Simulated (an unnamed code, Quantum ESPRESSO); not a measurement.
# Y2COS MXene, 1 layer: capacitance across a vacuum gap, part 3 of 6

How does the Fermi level of Y2COS MXene, 1 layer move as charge is added against a counter-electrode?

Quantum ESPRESSO 7.5; plane-wave DFT, PBE, GBRV ultrasoft pseudopotentials; geometry by the unnamed code with PAW datasets.

So far. Step 3 (SCF with pw.x: charge -0.0314 e): Inside the slab this potential holds the local part of the pseudopotentials, which can be repulsive at the nuclei; only its value in the vacuum has a meaning of its own. Step 3 (SCF with pw.x: charge -0.0314 e): Gauss's law asks for a slope of 180.95 q/A = -0.497 eV/Å in the gap; the run gives -0.498.

## Step 4: Self-consistent run: charge -0.0157 e

The charge is stepped; where the run before has converged, its density is the start.

Contents of q1.in:

```
&control
  prefix = 'q1'
  outdir = './out'
  pseudo_dir = './pseudo'
  calculation = 'scf'
  tprnfor = .true.
/
&system
  ibrav = 0
  nat = 5
  ntyp = 4
  ecutwfc = 40
  ecutrho = 200
  occupations = 'smearing'
  smearing = 'fd'
  degauss = 0.004
  assume_isolated = 'esm'
  esm_bc = 'bc3'
  tot_charge = -0.0157
/
&electrons
  conv_thr = 1e-08
  mixing_beta = 0.4
  electron_maxstep = 120
  mixing_mode = 'local-TF'
  startingpot = 'file'
/
ATOMIC_SPECIES
  S   32.0600  s_pbe_v1.4.uspp.F.UPF
  Y   88.9058  y_pbe_v1.4.uspp.F.UPF
  C   12.0110  c_pbe_v1.2.uspp.F.UPF
  O   15.9990  o_pbe_v1.2.uspp.F.UPF
CELL_PARAMETERS angstrom
  3.63491353208823 -0.00000000000000 0.00000000000000
  -1.81745676604411 3.14792745934823 0.00000000000000
  0.00000000000000 0.00000000000000 21.89722030950000
ATOMIC_POSITIONS crystal
  S   0.333333333333 0.666666666667 0.012116312413
  Y   0.666666666667 0.333333333333 0.086126471290
  C   -0.000000000000 -0.000000000000 0.148944127513
  Y   0.333333333333 0.666666666667 0.230937707956
  O   0.666666666667 0.333333333333 0.261891069127
K_POINTS automatic
  24 24 1 0 0 0
```

Launch:

```bash
$ cp -r out/q0.save out/q1.save
$ OMP_NUM_THREADS=1 mpirun -n 4 pw.x -nk 4 -in q1.in > q1.out
```

What it wrote:

```text
[banner, memory and clock lines left out]
Program PWSCF v.7.5 starts
[...]
Message from routine setup:
[...]
number of electrons       =        38.02
     number of Kohn-Sham states=           23
     kinetic-energy cutoff     =      40.0000  Ry
     charge density cutoff     =     200.0000  Ry
[...]
number of k points=    61  Fermi-Dirac smearing, width (Ry)=  0.0040
[...]
Dense  grid:    80851 G-vectors     FFT dimensions: (  32,  32, 192)
[...]
The initial density is read from file :
[...]
negative rho (up, down):  4.024E-04 0.000E+00
     Starting wfcs are   38 randomized atomic wfcs
[...]
negative rho (up, down):  4.084E-04 0.000E+00
[...]
estimated scf accuracy    <       0.02732099 Ry
[...]
negative rho (up, down):  4.070E-04 0.000E+00
[...]
estimated scf accuracy    <       0.00669517 Ry
[...]
negative rho (up, down):  3.979E-04 0.000E+00
[...]
estimated scf accuracy    <       0.00266537 Ry
[...]
negative rho (up, down):  3.443E-04 0.000E+00
[...]
estimated scf accuracy    <       0.00041666 Ry
[...]
negative rho (up, down):  2.168E-04 0.000E+00
[...]
estimated scf accuracy    <       0.00054714 Ry
[...]
negative rho (up, down):  1.232E-04 0.000E+00
[...]
estimated scf accuracy    <       0.00022719 Ry
[...]
negative rho (up, down):  1.219E-04 0.000E+00
[...]
estimated scf accuracy    <       0.00020489 Ry
[...]
negative rho (up, down):  1.156E-04 0.000E+00
[...]
estimated scf accuracy    <       0.00018431 Ry
[...]
negative rho (up, down):  1.001E-04 0.000E+00
[...]
estimated scf accuracy    <       0.00021745 Ry
[...]
negative rho (up, down):  1.046E-04 0.000E+00
[...]
estimated scf accuracy    <       0.00003508 Ry
[...]
negative rho (up, down):  1.185E-04 0.000E+00
[...]
estimated scf accuracy    <       0.00001402 Ry
[...]
negative rho (up, down):  2.319E-04 0.000E+00
[...]
estimated scf accuracy    <       0.00004423 Ry
[...]
negative rho (up, down):  2.080E-04 0.000E+00
[...]
estimated scf accuracy    <       0.00002517 Ry
[...]
negative rho (up, down):  2.243E-04 0.000E+00
[...]
estimated scf accuracy    <       0.00000849 Ry
[...]
negative rho (up, down):  2.741E-04 0.000E+00
[...]
estimated scf accuracy    <       0.00000824 Ry
[...]
negative rho (up, down):  3.283E-04 0.000E+00
[...]
estimated scf accuracy    <       0.00000056 Ry
[...]
negative rho (up, down):  3.618E-04 0.000E+00
[...]
estimated scf accuracy    <       0.00000101 Ry
[...]
negative rho (up, down):  3.875E-04 0.000E+00
[...]
estimated scf accuracy    <       0.00000248 Ry
[...]
negative rho (up, down):  3.914E-04 0.000E+00
[...]
estimated scf accuracy    <       0.00000038 Ry
[...]
negative rho (up, down):  4.010E-04 0.000E+00
[...]
estimated scf accuracy    <       0.00000020 Ry
[...]
negative rho (up, down):  4.032E-04 0.000E+00
[...]
estimated scf accuracy    <       0.00000010 Ry
[...]
negative rho (up, down):  4.075E-04 0.000E+00
[...]
estimated scf accuracy    <       0.00000009 Ry
[...]
negative rho (up, down):  4.093E-04 0.000E+00
[...]
estimated scf accuracy    <       0.00000008 Ry
[...]
negative rho (up, down):  4.106E-04 0.000E+00
[...]
estimated scf accuracy    <       0.00000002 Ry
[...]
negative rho (up, down):  4.129E-04 0.000E+00
[...]
the Fermi energy is    -3.9624 ev
!    total energy              =    -253.83192281 Ry
     estimated scf accuracy    <          4.1E-09 Ry
     smearing contrib. (-TS)   =      -0.00308570 Ry
     internal energy E=F+TS    =    -253.82883711 Ry
[...]
one-electron contribution =  -10928.93896854 Ry
     hartree contribution      =    5464.26226016 Ry
     xc contribution           =     -74.08424671 Ry
     ewald contribution        =    5284.93211798 Ry
     convergence has been achieved in  25 iterations
     negative rho (up, down):  4.129E-04 0.000E+00
[...]
Total force =     0.007601     Total SCF correction =     0.000185
[...]
```

Read from the output:

```
Fermi energy                                                   : -3.962 eV
vacuum line at the lower end of the cell, over the Fermi level : 6.785 eV
slope of the potential above                                   : -0.2488 eV/Å
vacuum line at the upper end of the cell, over the Fermi level : 3.962 eV
```

The electrode's potential over the Fermi level goes from 2.809 to 3.962 eV, the far face's from 6.789 to 6.785 eV.

## Step 5: Self-consistent run

q2.in, as its differences from the input of step 4:

```diff
@@ -1,3 +1,3 @@
 &control
-  prefix = 'q1'
+  prefix = 'q2'
   outdir = './out'
@@ -18,3 +18,3 @@
   esm_bc = 'bc3'
-  tot_charge = -0.0157
+  tot_charge = 0.0
 /
```

Launch:

```bash
$ cp -r out/q1.save out/q2.save
$ OMP_NUM_THREADS=1 mpirun -n 4 pw.x -nk 4 -in q2.in > q2.out
```

What it wrote:

```text
[banner, memory and clock lines left out]
Program PWSCF v.7.5 starts
[...]
Message from routine setup:
[...]
number of electrons       =        38.00
     number of Kohn-Sham states=           23
     kinetic-energy cutoff     =      40.0000  Ry
     charge density cutoff     =     200.0000  Ry
[...]
number of k points=    61  Fermi-Dirac smearing, width (Ry)=  0.0040
[...]
Dense  grid:    80851 G-vectors     FFT dimensions: (  32,  32, 192)
[...]
The initial density is read from file :
[...]
negative rho (up, down):  4.127E-04 0.000E+00
     Starting wfcs are   38 randomized atomic wfcs
[...]
negative rho (up, down):  4.182E-04 0.000E+00
[...]
estimated scf accuracy    <       0.02771598 Ry
[...]
negative rho (up, down):  4.253E-04 0.000E+00
[...]
estimated scf accuracy    <       0.00687439 Ry
[...]
negative rho (up, down):  4.563E-04 0.000E+00
[...]
estimated scf accuracy    <       0.00260730 Ry
[...]
negative rho (up, down):  3.952E-04 0.000E+00
[...]
estimated scf accuracy    <       0.00045835 Ry
[...]
negative rho (up, down):  2.305E-04 0.000E+00
[...]
estimated scf accuracy    <       0.00057162 Ry
[...]
negative rho (up, down):  1.557E-04 0.000E+00
[...]
estimated scf accuracy    <       0.00035379 Ry
[...]
negative rho (up, down):  1.505E-04 0.000E+00
[...]
estimated scf accuracy    <       0.00019155 Ry
[...]
negative rho (up, down):  1.612E-04 0.000E+00
[...]
estimated scf accuracy    <       0.00017476 Ry
[...]
negative rho (up, down):  1.318E-04 0.000E+00
[...]
estimated scf accuracy    <       0.00014015 Ry
[...]
negative rho (up, down):  1.222E-04 0.000E+00
[...]
estimated scf accuracy    <       0.00002769 Ry
[...]
negative rho (up, down):  1.222E-04 0.000E+00
[...]
estimated scf accuracy    <       0.00001222 Ry
[...]
negative rho (up, down):  1.793E-04 0.000E+00
[...]
estimated scf accuracy    <       0.00000727 Ry
[...]
negative rho (up, down):  2.614E-04 0.000E+00
[...]
estimated scf accuracy    <       0.00000950 Ry
[...]
negative rho (up, down):  2.803E-04 0.000E+00
[...]
estimated scf accuracy    <       0.00000348 Ry
[...]
negative rho (up, down):  2.783E-04 0.000E+00
[...]
estimated scf accuracy    <       0.00000326 Ry
[...]
negative rho (up, down):  3.793E-04 0.000E+00
[...]
estimated scf accuracy    <       0.00000172 Ry
[...]
negative rho (up, down):  3.732E-04 0.000E+00
[...]
estimated scf accuracy    <       0.00000075 Ry
[...]
negative rho (up, down):  3.663E-04 0.000E+00
[...]
estimated scf accuracy    <       0.00000067 Ry
[...]
negative rho (up, down):  4.054E-04 0.000E+00
[...]
estimated scf accuracy    <       0.00000052 Ry
[...]
negative rho (up, down):  4.146E-04 0.000E+00
[...]
estimated scf accuracy    <       0.00000020 Ry
[...]
negative rho (up, down):  4.151E-04 0.000E+00
[...]
estimated scf accuracy    <       0.00000001 Ry
[...]
negative rho (up, down):  4.156E-04 0.000E+00
[...]
estimated scf accuracy    <       0.00000001 Ry
[...]
negative rho (up, down):  4.218E-04 0.000E+00
[...]
the Fermi energy is    -5.1233 ev
!    total energy              =    -253.82666517 Ry
     estimated scf accuracy    <          4.6E-09 Ry
     smearing contrib. (-TS)   =      -0.00312230 Ry
     internal energy E=F+TS    =    -253.82354288 Ry
[...]
one-electron contribution =  -10925.76755236 Ry
     hartree contribution      =    5461.08730521 Ry
     xc contribution           =     -74.07541371 Ry
     ewald contribution        =    5284.93211798 Ry
     convergence has been achieved in  23 iterations
     negative rho (up, down):  4.218E-04 0.000E+00
[...]
Total force =     0.001035     Total SCF correction =     0.000188
[...]
```

This step gave:

- Fermi energy: -5.123 eV
- vacuum line at the lower end of the cell, over the Fermi level: 6.780 eV
- slope of the potential above: 9.05e-5 eV/Å
- vacuum line at the upper end of the cell, over the Fermi level: 5.123 eV

The run needed 23 iterations to bring the estimated error under 1e-08 Ry.

The electrode's potential over the Fermi level goes from 3.962 to 5.123 eV, the far face's from 6.785 to 6.780 eV.

## Step 6: SCF with pw.x: charge 0.0157 e

q3.in, as its differences from the input of step 5:

```diff
@@ -1,3 +1,3 @@
 &control
-  prefix = 'q2'
+  prefix = 'q3'
   outdir = './out'
@@ -18,3 +18,3 @@
   esm_bc = 'bc3'
-  tot_charge = 0.0
+  tot_charge = 0.0157
 /
```

Launch:

```bash
$ cp -r out/q2.save out/q3.save
$ OMP_NUM_THREADS=1 mpirun -n 4 pw.x -nk 4 -in q3.in > q3.out
```

What it wrote:

```text
[banner, memory and clock lines left out]
Program PWSCF v.7.5 starts
[...]
Message from routine setup:
[...]
number of electrons       =        37.98
     number of Kohn-Sham states=           23
     kinetic-energy cutoff     =      40.0000  Ry
     charge density cutoff     =     200.0000  Ry
[...]
number of k points=    61  Fermi-Dirac smearing, width (Ry)=  0.0040
[...]
Dense  grid:    80851 G-vectors     FFT dimensions: (  32,  32, 192)
[...]
The initial density is read from file :
[...]
negative rho (up, down):  4.216E-04 0.000E+00
     Starting wfcs are   38 randomized atomic wfcs
[...]
negative rho (up, down):  4.242E-04 0.000E+00
[...]
estimated scf accuracy    <       0.02820151 Ry
[...]
negative rho (up, down):  4.355E-04 0.000E+00
[...]
estimated scf accuracy    <       0.00707456 Ry
[...]
negative rho (up, down):  4.828E-04 0.000E+00
[...]
estimated scf accuracy    <       0.00256352 Ry
[...]
negative rho (up, down):  4.233E-04 0.000E+00
[...]
estimated scf accuracy    <       0.00050616 Ry
[...]
negative rho (up, down):  2.292E-04 0.000E+00
[...]
estimated scf accuracy    <       0.00055393 Ry
[...]
negative rho (up, down):  1.922E-04 0.000E+00
[...]
estimated scf accuracy    <       0.00073149 Ry
[...]
negative rho (up, down):  1.502E-04 0.000E+00
[...]
estimated scf accuracy    <       0.00012080 Ry
[...]
negative rho (up, down):  1.390E-04 0.000E+00
[...]
estimated scf accuracy    <       0.00009321 Ry
[...]
negative rho (up, down):  1.407E-04 0.000E+00
[...]
estimated scf accuracy    <       0.00013963 Ry
[...]
negative rho (up, down):  1.535E-04 0.000E+00
[...]
estimated scf accuracy    <       0.00001827 Ry
[...]
negative rho (up, down):  1.677E-04 0.000E+00
[...]
estimated scf accuracy    <       0.00002180 Ry
[...]
negative rho (up, down):  2.622E-04 0.000E+00
[...]
estimated scf accuracy    <       0.00002201 Ry
[...]
negative rho (up, down):  2.596E-04 0.000E+00
[...]
estimated scf accuracy    <       0.00001170 Ry
[...]
negative rho (up, down):  2.986E-04 0.000E+00
[...]
estimated scf accuracy    <       0.00000525 Ry
[...]
negative rho (up, down):  3.274E-04 0.000E+00
[...]
estimated scf accuracy    <       0.00000245 Ry
[...]
negative rho (up, down):  3.481E-04 0.000E+00
[...]
estimated scf accuracy    <       0.00000141 Ry
[...]
negative rho (up, down):  3.609E-04 0.000E+00
[...]
estimated scf accuracy    <       0.00000107 Ry
[...]
negative rho (up, down):  4.069E-04 0.000E+00
[...]
estimated scf accuracy    <       0.00000060 Ry
[...]
negative rho (up, down):  4.140E-04 0.000E+00
[...]
estimated scf accuracy    <       0.00000008 Ry
[...]
negative rho (up, down):  4.185E-04 0.000E+00
[...]
estimated scf accuracy    <       0.00000001 Ry
[...]
negative rho (up, down):  4.296E-04 0.000E+00
[...]
the Fermi energy is    -6.2910 ev
!    total energy              =    -253.82007070 Ry
     estimated scf accuracy    <          9.5E-09 Ry
     smearing contrib. (-TS)   =      -0.00316258 Ry
     internal energy E=F+TS    =    -253.81690812 Ry
[...]
one-electron contribution =  -10922.57347901 Ry
     hartree contribution      =    5457.89086030 Ry
     xc contribution           =     -74.06640739 Ry
     ewald contribution        =    5284.93211798 Ry
     convergence has been achieved in  21 iterations
     negative rho (up, down):  4.296E-04 0.000E+00
[...]
Total force =     0.006112     Total SCF correction =     0.000107
[...]
```

Numbers from this step:

| Item | Value |
| --- | --- |
| Fermi energy | -6.291 eV |
| vacuum line at the lower end of the cell, over the Fermi level | 6.773 eV |
| slope of the potential above | 0.2490 eV/Å |
| vacuum line at the upper end of the cell, over the Fermi level | 6.291 eV |

The electrode's potential over the Fermi level goes from 5.123 to 6.291 eV, the far face's from 6.780 to 6.773 eV.

## Step 7: Self-consistent run: charge 0.0314 e

q4.in, as its differences from the input of step 6:

```diff
@@ -1,3 +1,3 @@
 &control
-  prefix = 'q3'
+  prefix = 'q4'
   outdir = './out'
@@ -18,3 +18,3 @@
   esm_bc = 'bc3'
-  tot_charge = 0.0157
+  tot_charge = 0.0314
 /
```

Launch:

```bash
$ cp -r out/q3.save out/q4.save
$ OMP_NUM_THREADS=1 mpirun -n 4 pw.x -nk 4 -in q4.in > q4.out
```

What it wrote:

```text
[banner, memory and clock lines left out]
Program PWSCF v.7.5 starts
[...]
Message from routine setup:
[...]
number of electrons       =        37.97
     number of Kohn-Sham states=           23
     kinetic-energy cutoff     =      40.0000  Ry
     charge density cutoff     =     200.0000  Ry
[...]
number of k points=    61  Fermi-Dirac smearing, width (Ry)=  0.0040
[...]
Dense  grid:    80851 G-vectors     FFT dimensions: (  32,  32, 192)
[...]
The initial density is read from file :
[...]
negative rho (up, down):  4.294E-04 0.000E+00
     Starting wfcs are   38 randomized atomic wfcs
[...]
negative rho (up, down):  4.288E-04 0.000E+00
[...]
estimated scf accuracy    <       0.02913095 Ry
[...]
negative rho (up, down):  4.247E-04 0.000E+00
[...]
estimated scf accuracy    <       0.00729864 Ry
[...]
negative rho (up, down):  4.227E-04 0.000E+00
[...]
estimated scf accuracy    <       0.00256345 Ry
[...]
negative rho (up, down):  3.846E-04 0.000E+00
[...]
estimated scf accuracy    <       0.00053861 Ry
[...]
negative rho (up, down):  2.360E-04 0.000E+00
[...]
estimated scf accuracy    <       0.00053930 Ry
[...]
negative rho (up, down):  1.893E-04 0.000E+00
[...]
estimated scf accuracy    <       0.00052112 Ry
[...]
negative rho (up, down):  1.606E-04 0.000E+00
[...]
estimated scf accuracy    <       0.00019576 Ry
[...]
negative rho (up, down):  1.506E-04 0.000E+00
[...]
estimated scf accuracy    <       0.00017036 Ry
[...]
negative rho (up, down):  1.342E-04 0.000E+00
[...]
estimated scf accuracy    <       0.00018676 Ry
[...]
negative rho (up, down):  1.576E-04 0.000E+00
[...]
estimated scf accuracy    <       0.00001478 Ry
[...]
negative rho (up, down):  1.877E-04 0.000E+00
[...]
estimated scf accuracy    <       0.00003803 Ry
[...]
negative rho (up, down):  2.979E-04 0.000E+00
[...]
estimated scf accuracy    <       0.00003906 Ry
[...]
negative rho (up, down):  2.910E-04 0.000E+00
[...]
estimated scf accuracy    <       0.00001678 Ry
[...]
negative rho (up, down):  3.159E-04 0.000E+00
[...]
estimated scf accuracy    <       0.00000882 Ry
[...]
negative rho (up, down):  3.757E-04 0.000E+00
[...]
estimated scf accuracy    <       0.00000423 Ry
[...]
negative rho (up, down):  3.643E-04 0.000E+00
[...]
estimated scf accuracy    <       0.00000133 Ry
[...]
negative rho (up, down):  3.766E-04 0.000E+00
[...]
estimated scf accuracy    <       0.00000174 Ry
[...]
negative rho (up, down):  3.863E-04 0.000E+00
[...]
estimated scf accuracy    <       0.00000210 Ry
[...]
negative rho (up, down):  3.762E-04 0.000E+00
[...]
estimated scf accuracy    <       0.00000264 Ry
[...]
negative rho (up, down):  3.644E-04 0.000E+00
[...]
estimated scf accuracy    <       0.00000194 Ry
[...]
negative rho (up, down):  3.595E-04 0.000E+00
[...]
estimated scf accuracy    <       0.00000091 Ry
[...]
negative rho (up, down):  3.927E-04 0.000E+00
[...]
estimated scf accuracy    <       0.00000012 Ry
[...]
negative rho (up, down):  4.097E-04 0.000E+00
[...]
estimated scf accuracy    <       0.00000034 Ry
[...]
negative rho (up, down):  4.277E-04 0.000E+00
[...]
estimated scf accuracy    <       0.00000013 Ry
[...]
negative rho (up, down):  4.286E-04 0.000E+00
[...]
estimated scf accuracy    <       0.00000002 Ry
[...]
negative rho (up, down):  4.365E-04 0.000E+00
[...]
the Fermi energy is    -7.4639 ev
!    total energy              =    -253.81212924 Ry
     estimated scf accuracy    <          5.8E-09 Ry
     smearing contrib. (-TS)   =      -0.00320696 Ry
     internal energy E=F+TS    =    -253.80892228 Ry
[...]
one-electron contribution =  -10919.36386682 Ry
     hartree contribution      =    5454.67993049 Ry
     xc contribution           =     -74.05710393 Ry
     ewald contribution        =    5284.93211798 Ry
     convergence has been achieved in  26 iterations
     negative rho (up, down):  4.365E-04 0.000E+00
[...]
Total force =     0.012939     Total SCF correction =     0.000202
[...]
```

Numbers from this step:

| Item | Value |
| --- | --- |
| Fermi energy | -7.464 eV |
| vacuum line at the lower end of the cell, over the Fermi level | 6.768 eV |
| slope of the potential above | 0.4978 eV/Å |
| vacuum line at the upper end of the cell, over the Fermi level | 7.465 eV |

The electrode's potential over the Fermi level goes from 6.291 to 7.465 eV, the far face's from 6.773 to 6.768 eV.

(Continued in part 4 of 6.)

[Logs are printed without paths, hosts, clocks, repeated set-up lines and the standing remarks that a program may print on its own settings, such as how far it seeks lower states.]

[Hosts, paths, dates, database ids (printed as entryN), source tags and the programs' standing remarks are cut or masked in the printed files.]

[Maps of the electrostatic potential energy from the unnamed code leave out the sawtooth potential of an applied field or a dipole correction, so their vacuum need not be flat; planar profiles and work functions include it.]
